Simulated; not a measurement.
# BaMg2AsP (built on the sites of a database entry of BaMg2P2): vibrational entropy S against temperature, fitted and tested on a withheld row

System: BaMg2AsP (built on the sites of a database entry of BaMg2P2), 1 Ba, 2 Mg, 1 As and 1 P in the cell, space group P3m1. Cell as run: a = 4.358, b = 4.358, c = 7.501 Å, angles 90.0, 90.0, 120.0°, 5 atoms. From the study “BaMg2AsP (built on the sites of a database entry of BaMg2P2): from the cell to its phonons”.

Method: DFT LDA, scalar-relativistic, plane waves, PAW. Settings shared by all rows: cutoff 420 eV, 6×6×4 k-mesh, 3×3×2 q-mesh, fixed occupations. The program's warnings: phonon interpolation lacks quadrupole term. Without the field, the optical modes at Γ span 97 to 297 cm⁻¹. With the macroscopic field of the longitudinal modes the top of the zone-centre spectrum lies at 339 cm⁻¹, against 297 cm⁻¹ without it. Spin-orbit coupling is left out, which can matter for the heavy elements here. The starting cell was built on a prototype and not taken from a measurement, so the phase need not exist. These are harmonic frequencies at zero temperature: anharmonic shifts, linewidths and thermal expansion are left out.

Harmonic thermodynamic functions per atom, from the density of states. Interpolated from a 3×3×2 q mesh.

The table, with one value held back:

```
temperature (K)  vibrational entropy S (J/mol-atom/K)
              0                                  0.00
             50                                  3.03
            100                                 10.10
            200                                 22.68
            300                                 31.69
            400                                 38.46
            500                                 43.83
            600                                 48.27
            700                                 52.05
            800                                 55.34
            900                                 58.25
           1000                                     ?
```

Choose a law, fit it, and give the withheld vibrational entropy S (temperature = 1000 K).

**Law.** At high temperature the harmonic entropy is S = 3R [ln(T/θ₀) + 1] + b/T², with kθ₀ the geometric mean of ħω, so S − 3R ln T is a straight line in 1/T² (3R = 24.943 J/(mol K), T in K). Only rows from 300 K up are used. In symbols, S − 3R ln T = c0 + c1 (10⁴/T²), with vibrational entropy S in J/mol-atom/K.

**Fit.** Least squares on 7 rows: the means are 0.0413953 for 10⁴/T² and -111.175 for S − 3R ln T; the sums about the means are Sxx = 0.00744136 and Sxy = 0.0636938. So c1 = Sxy/Sxx = 8.5594 and c0 = -111.175 − c1 × 0.0413953 = -111.529.

```
temperature (K)    10⁴/T²  S − 3R ln T  computed     fit  computed − fit
            300   0.11111    -110.5817     31.69  31.694          -0.004
            400    0.0625    -110.9875     38.46  38.453           0.007
            500      0.04    -111.1835     43.83  43.827           0.003
            600  0.027778    -111.2912     48.27  48.270           0.000
            700  0.020408    -111.3562     52.05  52.052          -0.002
            800  0.015625    -111.3969     55.34  55.342          -0.002
            900  0.012346    -111.4249     58.25  58.252          -0.002
```

The intercept is 3R (1 − ln θ₀), so θ₀ = exp(1 − c0/3R) = 238 K, or 165 cm⁻¹.

**Prediction.** At temperature = 1000 K, 10⁴/T² = 0.01, the fit gives S − 3R ln T = -111.4434, so the law predicts 60.859 J/mol-atom/K. The computed value is 60.86 J/mol-atom/K, within one unit of its last digit of the prediction. The row lies beyond the fitted rows, so this is an extrapolation.

Measured cost: 2.8 min on 8 threads of Intel Xeon 6975P-C (Granite Rapids), shared host (DFPT phonons, LDA, BaMg2AsP, 5 atoms, k-mesh 6×6×4, cutoff 420 eV, q-mesh 3×3×2).

[Logs are printed without paths, hosts, clocks, repeated set-up lines and the standing remarks that a program may print on its own settings, such as how far it seeks lower states.]

[Hosts, paths, dates, database ids (printed as entryN), source tags and the programs' standing remarks are cut or masked in the printed files.]
